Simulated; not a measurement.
Two G0W0 runs on BP (honeycomb monolayer).

The cell holds 2 atoms: 1 B and 1 P. Its edges and angles: a = 3.206 Å, b = 3.206 Å, c = 23.200 Å, α = 90.0°, β = 90.0°, γ = 120.0°. Vacuum lies along c.

```xyz
2
Lattice="3.2060 0.0000 0.0000 -1.6030 2.7765 0.0000 0.0000 0.0000 23.2000" Properties=species:S:1:pos:R:3
B     0.0000    1.8510   11.6000
P     1.6030    0.9255   11.6000
```

The structure was relaxed with PBE-D3(BJ). The runs that relaxed it are not among those shown. PAW set soft_2, made with PBE.

The first (start PBE, 6×6×1 mesh, 245 empty bands, screening to 65 eV; 4 threads of Arm Neoverse V2, shared host) gave, on its mesh: starting gap 0.87 eV, G0W0 gap 1.36 eV, mean of 1 + 4πα/V (set by the cell height) 5.37, 29 s.

The second gave: starting gap 0.87 eV, G0W0 gap 1.35 eV, mean of 1 + 4πα/V (set by the cell height) 5.38, 7.9 s.

**Question.** What was changed in the input? Choose among start, files, mesh, bands and cutoff, frequency model or another key.

Changed: empty bands from 245 to 101 and screening cutoff (eV) from 65.0 to 36. The starting gap stayed, which rules out the functional and points to the GW step. Other changes could give like numbers; this is the one that was made.

Limits: not at the basis limit; coarse mesh for a sheet.

[Paths, hosts, dates, memory and timing lines, banners, echoed tables and standing remarks are left out of the program output.]

[Logs are printed without paths, hosts, clocks, repeated set-up lines and the standing remarks that a program may print on its own settings, such as how far it seeks lower states.]

[Runs of the session that timed out or met a known fault of the program may be left out.]

[Cells called generated may have been cut or substituted from an entry of the Crystallography Open Database or the Materials Project.]

[Hosts, paths, dates, database ids (printed as entryN), source tags and the programs' standing remarks are cut or masked in the printed files.]
